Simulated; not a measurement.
# Simulated STM of W(110)-(rectangular two-atom cell)-I, hollow site, part 2 of 3

Wanted: filled- and empty-state images of W(110)-(rectangular two-atom cell)-I, hollow site.

Plane-wave DFT, PBE, built-in PAW (the session's first sound run).

So far, work function, upper face (eV): step 2 (relaxing the slab) 3.59.

### 3. Images and spectra

This step: plane-wave DFT, PBE, built-in PAW; Tersoff-Hamann images.

In the Tersoff-Hamann model the current follows the density of the states between the Fermi level and the bias, at the tip's place. That density is a faint tail, so the mesh is dense, empty bands are added and converged tightly, and narrow windows give the spectrum.

The input, input.yaml:

```yaml
crystal:
  lattice:
    - [4.4689148571, 0.0, 0.0]
    - [0.0, 3.16, 0.0]
    - [0.0, 0.0, 26.3705493101]
  atoms:
    - { symbol: W, position: [0.0, 0.0, 0.3223292735] }
    - { symbol: W, position: [0.5, 0.5, 0.3223292735] }
    - { symbol: W, position: [0.0, 0.5, 0.4070623369] }
    - { symbol: W, position: [0.5, 0.0, 0.4070623369] }
    - { symbol: W, position: [0.0030552699, 0.0, 0.4927893784] }
    - { symbol: W, position: [0.5004265739, 0.5, 0.4932810636] }
    - { symbol: W, position: [0.0103840166, 0.5, 0.5779376198] }
    - { symbol: W, position: [0.4961327293, 0.0, 0.576132375] }
    - { symbol: I, position: [0.8193125853, 0.0, 0.6661406682] }
kpoints:
  mp_grid: { grid: [14, 20, 1] }
hamiltonian:
  xc: pbe
scf:
  occupations: { method: fermi_dirac, width: 0.05 }
  convergence: { dr2_threshold: 1.0e-09 }
  n_extra_bands: 20
efield:
  axis: 3
  dipole_correction: true
  ramp_position: 0.97
  ramp_width: 0.06
output:
  band_densities:
    - { e_range: [-0.05, 0] }
    - { e_range: [-0.4, 0] }
    - { e_range: [-1.2, 0] }
    - { e_range: [0, 0.05] }
    - { e_range: [0, 0.4] }
    - { e_range: [0, 1.2] }
    - { e_range: [-2.0, -1.8] }
    - { e_range: [-1.8, -1.6] }
    - { e_range: [-1.6, -1.4] }
    - { e_range: [-1.4, -1.2] }
    - { e_range: [-1.2, -1.0] }
    - { e_range: [-1.0, -0.8] }
    - { e_range: [-0.8, -0.6] }
    - { e_range: [-0.6, -0.4] }
    - { e_range: [-0.4, -0.2] }
    - { e_range: [-0.2, 0.0] }
    - { e_range: [0.0, 0.2] }
    - { e_range: [0.2, 0.4] }
    - { e_range: [0.4, 0.6] }
    - { e_range: [0.6, 0.8] }
    - { e_range: [0.8, 1.0] }
    - { e_range: [1.0, 1.2] }
    - { e_range: [1.2, 1.4] }
    - { e_range: [1.4, 1.6] }
    - { e_range: [1.6, 1.8] }
    - { e_range: [1.8, 2.0] }
  band_residual_tolerance: 0.0001
  dos: { projected: true, e_range: [-5, 4] }
  write_potential: true
  write_density: true
  volumetric_format: npy
```

The run is started by

```sh
dft run input.yaml --threads 4 --pin off --max-ram 6144MiB --backend cpu --events-out ev --progress --plain --runs-dir out
```

Numbers of over 12 decimals in the logs are rounded to 6 here.

Log:

```text
[...]
Crystal: 9 atoms, lattice volume = 372.399 Å³
Basis set: ecut = 420 eV, 7293 PW (Γ)
Bands: 85, of which v1, the nominal top of the filled ones, is band 65 counted from 1 (64 counted from 0)
Symmetry: 2 space group operations
[...]
k-points: 88 of 280 (time reversal used)
[...]
SCF iter   1: F=—  HF=-90587.039256 eV  |F-HF|=—  |Δ(HF+E_count)|=         —  Δρ=7.26e-3  dr2=2.63e0  ethr=1.77e-3  p=0.119 e·Å  D=5.81e-2 V/Å  ΔV_dip=-1.53 eV  dr2_dipole=5.43e-1  V_vac-E_F(+/−)=3.57/5.10 eV  ⟨swp⟩=8.6  Hψ=34404  notcnv=0  defer=255
[...]
SCF iter  11: F=-90586.958999 eV  HF=-90586.958999 eV  |F-HF|=7.28e-11  |Δ(HF+E_count)|=  7.28e-10  Δρ=1.37e-7  dr2=1.39e-10  ethr=1.00e-12  p=0.101 e·Å  D=4.88e-2 V/Å  ΔV_dip=-1.29 eV  dr2_dipole=2.92e-12  V_vac-E_F(+/−)=3.63/4.92 eV  ⟨swp⟩=3.4  Hψ=14274  notcnv=0
SCF 1 converged in 11 iterations: F = -90586.958999 eV  dr2 = 1.39e-10
[...]
NSCF: frozen V_eff on 5 k-points
efield: sawtooth ramp at fractional position 0.9700 (kept from the solve that this one continues, or follows in the run), width 0.0600; the density the first Hamiltonian is built on has a dipole p = 0.101 e·Å; the dipole correction subtracts the counter field D = 4.88e-2 V/Å, which shifts the + side's vacuum level by -1.29 eV against the − side's; the planar-averaged density in the ramp window peaks in size at 4.5e-6 e/Å³
[...]
SCF converged after 11 iterations
Free energy (F): -90586.958999 eV
[...]
Internal energy: -90586.911379 eV  (E = F + TS)
E sigma→0 (E₀):  -90586.935189 eV
Entropy (-TS):   -0.047620 eV (-5.291 meV/atom)
Fermi energy:    6.178005 eV
Dipole field:    D = 0.048846 V/Å  (p = 0.100525 e·Å, saw-weighted, corrected)
Work function:   Φ+ = 3.6319 eV   Φ− = 4.9200 eV
[...]
--- Band table (eV; the first three rows and the last of 88) ---
  k-point 0: bands = [... 61 lower, 6.0702, 6.1237, 6.4794, 6.7420, 6.9925, 7.2770, 7.6324, 7.6552, ... 16 higher]
  k-point 1: bands = [... 61 lower, 5.7750, 6.0939, 6.4934, 6.7122, 7.0667, 7.3850, 7.5232, 7.6744, ... 16 higher]
  k-point 2: bands = [... 61 lower, 5.6463, 6.0414, 6.3712, 6.4247, 7.2131, 7.4371, 7.6287, 7.7477, ... 16 higher]
  k-point 87: bands = [... 61 lower, 6.5268, 6.9189, 6.9776, 7.8974, 8.0218, 8.0606, 8.0910, 8.1594, ... 16 higher]
--- Band densities, each state counted as filled ---
  window                                       electrons  max residual (eV)  cut levels
  e_range: [-0.05, 0]                           0.285714             3.5e-6           0
  e_range: [-0.4, 0]                            2.471429             3.8e-6           0
  e_range: [-1.2, 0]                            7.378571             3.8e-6           0
  e_range: [0, 0.05]                            0.285714             1.1e-5           0
  e_range: [0, 0.4]                             2.307143             5.0e-5           0
  e_range: [0, 1.2]                             8.171429             5.0e-5           0
  e_range: [-2, -1.8]                           2.228571             2.9e-6           0
  e_range: [-1.8, -1.6]                         1.978571             2.6e-6           0
  e_range: [-1.6, -1.4]                         2.300000             2.6e-6           0
  e_range: [-1.4, -1.2]                         1.378571             2.6e-6           0
  e_range: [-1.2, -1]                           1.178571             2.6e-6           0
  e_range: [-1, -0.8]                           1.450000             2.6e-6           0
  e_range: [-0.8, -0.6]                         1.050000             2.5e-6           0
  e_range: [-0.6, -0.4]                         1.228571             3.2e-6           0
  e_range: [-0.4, -0.2]                         1.192857             3.2e-6           0
  e_range: [-0.2, 0]                            1.278571             3.8e-6           0
  e_range: [0, 0.2]                             0.907143             3.9e-5           0
  e_range: [0.2, 0.4]                           1.400000             5.0e-5           0
  e_range: [0.4, 0.6]                           1.485714             4.8e-5           0
  e_range: [0.6, 0.8]                           1.421429             4.9e-5           0
  e_range: [0.8, 1]                             1.457143             4.8e-5           0
  e_range: [1, 1.2]                             1.500000             3.6e-5           0
  e_range: [1.2, 1.4]                           1.892857             3.4e-5           0
  e_range: [1.4, 1.6]                           1.907143             3.6e-5           0
  e_range: [1.6, 1.8]                           2.114286             3.5e-5           0
  e_range: [1.8, 2]                             1.728571             3.4e-5           0
```

Wall time 3.6 min (4 threads of Intel Xeon Platinum 8175M at 2.50GHz (Skylake/Cascade Lake), shared host); peak memory 3 GiB; 14 min of CPU time.

Reading the cycles: dr2 is the Hartree energy of the density residual (eV), the measure of convergence; HF is the Harris–Foulkes estimate of the energy, which meets the free energy F at convergence.

Numbers from this step:

| Property | Result |
| --- | --- |
| energy at zero smearing | -90586.9352 eV |
| work function, upper face | 3.632 eV |
| work function, lower face | 4.920 eV |
| dipole along the normal | 0.1005 e·Å |
| decay constant at -0.05 V | 1.130 Å⁻¹ |
| decay constant at -0.4 V | 1.131 Å⁻¹ |
| decay constant at -1.2 V | 1.160 Å⁻¹ |
| decay constant at +0.05 V | 1.129 Å⁻¹ |
| decay constant at +0.4 V | 1.091 Å⁻¹ |
| decay constant at +1.2 V | 1.007 Å⁻¹ |
| step between the vacuum levels | -1.288 eV |

Tip height over the top atom over a1 and a2. Constant current at the density 1.838e-07 e/Å^3, sample bias +0.05 V.

Ten even steps from '_' (4.38 Å) to '@' (4.60 Å):
```
##**++==--::::..........::::--==++**####%%@@@@@@@@@@@@@@%%%%
##**++==--::::..........::::--==++**####%%@@@@@@@@@@@@@@%%%%
##**++==--::::....__......::--==++**####%%@@@@@@@@@@@@@@%%%%
##**++==--::::..______....::--==++****##%%%%@@@@@@@@@@@@%%%%
##**++==--::....______....::--====++**##%%%%@@@@@@@@@@@@%%%%
##**++==--::....________..::::--==++**####%%@@@@@@@@@@@@%%##
##**++==--::....________....::--==++**####%%%%@@@@@@@@%%%%##
##**++==--::..__________....::--==++****##%%%%@@@@@@@@%%%%##
##**++==--::..____________..::--==++++**##%%%%%%@@@@@@%%%%##
##**++==--::..____________..::--====++**####%%%%@@@@%%%%%%##
****++==--::..____________..::::--==++**####%%%%%%@@%%%%%%##
****++==--::..____________..::::--==++**####%%%%%%%%%%%%%%##
****++==--::..____________..::::--==++**####%%%%%%@@%%%%%%##
##**++==--::..____________..::--====++**####%%%%@@@@%%%%%%##
##**++==--::..____________..::--==++++**##%%%%%%@@@@@@%%%%##
##**++==--::..__________....::--==++****##%%%%@@@@@@@@%%%%##
##**++==--::....________....::--==++**####%%%%@@@@@@@@%%%%##
##**++==--::....________..::::--==++**####%%@@@@@@@@@@@@%%##
##**++==--::....______....::--====++**##%%%%@@@@@@@@@@@@%%%%
##**++==--::::..______....::--==++****##%%%%@@@@@@@@@@@@%%%%
##**++==--::::....__......::--==++**####%%@@@@@@@@@@@@@@%%%%
##**++==--::::..........::::--==++**####%%@@@@@@@@@@@@@@%%%%
##**++==--::::..........::::--==++**####%%@@@@@@@@@@@@@@%%%%
##**++==--::::..........::::--==++**##%%%%@@@@@@@@@@@@@@%%%%
```
Columns: a1 from 0 to 0.967; rows upwards: a2 from 0 to 0.958.

Tip height over the top atom over a1 and a2. Constant current at the density 2.289e-04 e/Å^3, sample bias +1.2 V.

Ten even steps from '_' (2.65 Å) to '@' (3.19 Å):
```
%%##**++++==--::::::::::--==++++**##%%%%@@@@@@@@@@@@@@@@@@%%
%%##**++====--::::..::::--====++**##%%%%@@@@@@@@@@@@@@@@@@%%
####**++==----::::....::----==++**####%%%%@@@@@@@@@@@@@@%%%%
####**++==----::......::::--==++**####%%%%@@@@@@@@@@@@@@%%%%
####**++==--::::........::--==++****##%%%%%%@@@@@@@@@@@@%%%%
##****++==--::..........::----==++**####%%%%@@@@@@@@@@%%%%%%
##**++++==--::....____..::::--==++****##%%%%%%@@@@@@%%%%%%##
##**++++==--::..______....::--==++++**####%%%%%%%%%%%%%%%%##
##**++==----::..________..::----==++**####%%%%%%%%%%%%%%%%##
****++==--::....________....::--==++****####%%%%%%%%%%%%####
****++==--::....________....::--==++****####%%%%%%%%%%%%####
****++==--::....__________..::--==++****####%%%%%%%%%%%%####
****++==--::....________....::--==++****####%%%%%%%%%%%%####
****++==--::....________....::--==++****####%%%%%%%%%%%%####
##**++==----::..________..::----==++**####%%%%%%%%%%%%%%%%##
##**++++==--::..______....::--==++++**####%%%%%%%%%%%%%%%%##
##**++++==--::....____..::::--==++****##%%%%%%@@@@@@%%%%%%##
##****++==--::..........::----==++**####%%%%@@@@@@@@@@%%%%%%
####**++==--::::........::--==++****##%%%%%%@@@@@@@@@@@@%%%%
####**++==----::......::::--==++**####%%%%@@@@@@@@@@@@@@%%%%
####**++==----::::....::----==++**####%%%%@@@@@@@@@@@@@@%%%%
%%##**++====--::::..::::--====++**##%%%%@@@@@@@@@@@@@@@@@@%%
%%##**++++==--::::::::::--==++++**##%%%%@@@@@@@@@@@@@@@@@@%%
%%##**++++==--::::::::::--==++++**##%%%%@@@@@@@@@@@@@@@@@@%%
```
Columns: a1 from 0 to 0.967; rows upwards: a2 from 0 to 0.958.

Tip height over the top atom over a1 and a2. Constant current at the density 2.218e-07 e/Å^3, sample bias -0.05 V.

Ten even steps from '0' (4.39 Å) to '9' (4.58 Å):
```
321100000123456788999999987654
321100000123456788999999987654
322100000123456788999999987654
322100000123456778999999987654
322100000123456778999999987654
322100000123456778999999887654
322100000112356678999999887654
332100000112345678899999887654
332100000112345678899999887654
332100000112345678899999887654
332100000112345678899999887654
332100000112345678899999887654
332100000112345678899999887654
332100000112345678899999887654
332100000112345678899999887654
332100000112345678899999887654
322100000112356678999999887654
322100000123456778999999887654
322100000123456778999999987654
322100000123456778999999987654
322100000123456788999999987654
321100000123456788999999987654
321100000123456788999999987654
321100000123456788999999987654
```
Columns: a1 from 0 to 0.967; rows upwards: a2 from 0 to 0.958.

Tip height over the top atom over a1 and a2. Constant current at the density 3.727e-06 e/Å^3, sample bias -1.2 V.

Values in Å, 12 rows by 16 columns, each cell a mean:
```
4.47 4.40 4.35 4.32 4.33 4.36 4.42 4.48 4.54 4.58 4.61 4.63 4.62 4.61 4.57 4.53
4.46 4.40 4.35 4.32 4.32 4.36 4.42 4.48 4.53 4.58 4.61 4.62 4.62 4.60 4.57 4.52
4.46 4.40 4.35 4.32 4.32 4.36 4.41 4.47 4.53 4.58 4.61 4.62 4.62 4.60 4.57 4.52
4.46 4.40 4.34 4.31 4.32 4.35 4.41 4.47 4.53 4.57 4.60 4.62 4.62 4.60 4.57 4.52
4.46 4.39 4.34 4.31 4.31 4.35 4.41 4.47 4.53 4.57 4.60 4.61 4.61 4.60 4.56 4.52
4.45 4.39 4.34 4.31 4.31 4.35 4.40 4.47 4.52 4.57 4.60 4.61 4.61 4.59 4.56 4.51
4.45 4.39 4.34 4.31 4.31 4.35 4.41 4.47 4.52 4.57 4.60 4.61 4.61 4.59 4.56 4.51
4.46 4.39 4.34 4.31 4.32 4.35 4.41 4.47 4.53 4.57 4.60 4.62 4.61 4.60 4.56 4.52
4.46 4.40 4.35 4.32 4.32 4.35 4.41 4.47 4.53 4.57 4.60 4.62 4.62 4.60 4.57 4.52
4.46 4.40 4.35 4.32 4.32 4.36 4.41 4.48 4.53 4.58 4.61 4.62 4.62 4.60 4.57 4.52
4.47 4.40 4.35 4.32 4.33 4.36 4.42 4.48 4.54 4.58 4.61 4.62 4.62 4.60 4.57 4.52
4.47 4.41 4.35 4.32 4.33 4.36 4.42 4.48 4.54 4.58 4.61 4.63 4.62 4.61 4.57 4.53
```
Columns: a1 from 0 to 0.967; rows upwards: a2 from 0 to 0.958.

Density over a1 and a2. Constant height 4.5 Å over the top atom, sample bias -1.2 V.

Ten even steps from '_' (2.45 × 1e-6 e/Å³) to '@' (5.10 × 1e-6 e/Å³):
```
==--::..____________....::--==++**##%%@@@@@@@@@@@@%%%%##**++
==--::..____________....::--==++**##%%@@@@@@@@@@@@%%%%##**++
==--::..____________....::--==++**##%%@@@@@@@@@@@@%%%%##**++
==--::..____________....::--==++**##%%%%@@@@@@@@@@%%####**++
==--::..____________....::--==++**##%%%%@@@@@@@@@@%%####**++
==--::..____________....::--==++**##%%%%@@@@@@@@@@%%####**++
==--::..____________....::--==++**##%%%%@@@@@@@@@@%%##**++++
----::..____________....::--==++**##%%%%@@@@@@@@@@%%##**++==
--::::..______________..::--==++**####%%@@@@@@@@%%%%##**++==
--::::..______________..::--==++**####%%@@@@@@@@%%%%##**++==
--::::..______________..::--==++**####%%@@@@@@@@%%%%##**++==
--::::..______________..::--==++**####%%@@@@@@@@%%%%##**++==
--::::..______________..::--==++**####%%@@@@@@@@%%%%##**++==
--::::..______________..::--==++**####%%@@@@@@@@%%%%##**++==
--::::..______________..::--==++**####%%@@@@@@@@%%%%##**++==
----::..____________....::--==++**##%%%%@@@@@@@@@@%%##**++==
==--::..____________....::--==++**##%%%%@@@@@@@@@@%%##**++++
==--::..____________....::--==++**##%%%%@@@@@@@@@@%%####**++
==--::..____________....::--==++**##%%%%@@@@@@@@@@%%####**++
==--::..____________....::--==++**##%%%%@@@@@@@@@@%%####**++
==--::..____________....::--==++**##%%@@@@@@@@@@@@%%%%##**++
==--::..____________....::--==++**##%%@@@@@@@@@@@@%%%%##**++
==--::..____________....::--==++**##%%@@@@@@@@@@@@%%%%##**++
==--::..____________....::--==++**##%%@@@@@@@@@@@@%%%%##**++
```
Columns: a1 from 0 to 0.967; rows upwards: a2 from 0 to 0.958.

Local density of states 4 A over the top atom against energy, zero at the Fermi level; values in e/(Å³ eV):

| energy (eV) | mean over the cell | over I (atom 9) |
| --- | --- | --- |
| -1.90 | 2.1e-6 | 3.0e-6 |
| -1.70 | 2.1e-6 | 3.0e-6 |
| -1.50 | 2.5e-6 | 3.9e-6 |
| -1.30 | 1.5e-6 | 2.3e-6 |
| -1.10 | 3.1e-6 | 4.2e-6 |
| -0.90 | 4.9e-6 | 5.9e-6 |
| -0.70 | 9.5e-6 | 1.2e-5 |
| -0.50 | 1.2e-5 | 1.8e-5 |
| -0.30 | 1.7e-5 | 2.3e-5 |
| -0.10 | 1.3e-5 | 1.8e-5 |
| -0.03 | 1.4e-5 | 1.7e-5 |
| 0.03 | 1.1e-5 | 1.5e-5 |
| 0.10 | 9.5e-6 | 1.2e-5 |
| 0.30 | 1.9e-5 | 2.6e-5 |
| 0.50 | 2.3e-5 | 3.1e-5 |
| 0.70 | 2.7e-5 | 3.6e-5 |
| 0.90 | 3.6e-5 | 4.7e-5 |
| 1.10 | 3.8e-5 | 4.2e-5 |
| 1.30 | 6.7e-5 | 6.9e-5 |
| 1.50 | 7.5e-5 | 8.2e-5 |
| 1.70 | 1.1e-4 | 1.2e-4 |
| 1.90 | 9.4e-5 | 1.1e-4 |

States from 0 to 0.05 eV. Planar mean of the window's density against height over the top atom:

| height over the top atom (Å) | planar mean of the window's density (e/Å³) |
| --- | --- |
| 1.50 | 1.3e-4 |
| 1.75 | 7.8e-5 |
| 2.00 | 4.6e-5 |
| 2.25 | 2.7e-5 |
| 2.50 | 1.6e-5 |
| 2.75 | 9.3e-6 |
| 3.00 | 5.4e-6 |
| 3.25 | 3.1e-6 |
| 3.50 | 1.8e-6 |
| 3.75 | 1.0e-6 |
| 4.00 | 5.7e-7 |
| 4.25 | 3.2e-7 |
| 4.50 | 1.8e-7 |
| 4.75 | 1.0e-7 |
| 5.00 | 5.9e-8 |
| 5.25 | 3.3e-8 |
| 5.50 | 1.9e-8 |
| 5.75 | 1.1e-8 |
| 6.00 | 6.1e-9 |
| 6.25 | 3.5e-9 |
| 6.50 | 2.0e-9 |
| 6.75 | 1.1e-9 |
| 7.00 | 6.5e-10 |

(Continued in part 3 of 3.)

[Logs are printed without paths, hosts, clocks, repeated set-up lines and the standing remarks that a program may print on its own settings, such as how far it seeks lower states.]

[Hosts, paths, dates, database ids (printed as entryN), source tags and the programs' standing remarks are cut or masked in the printed files.]
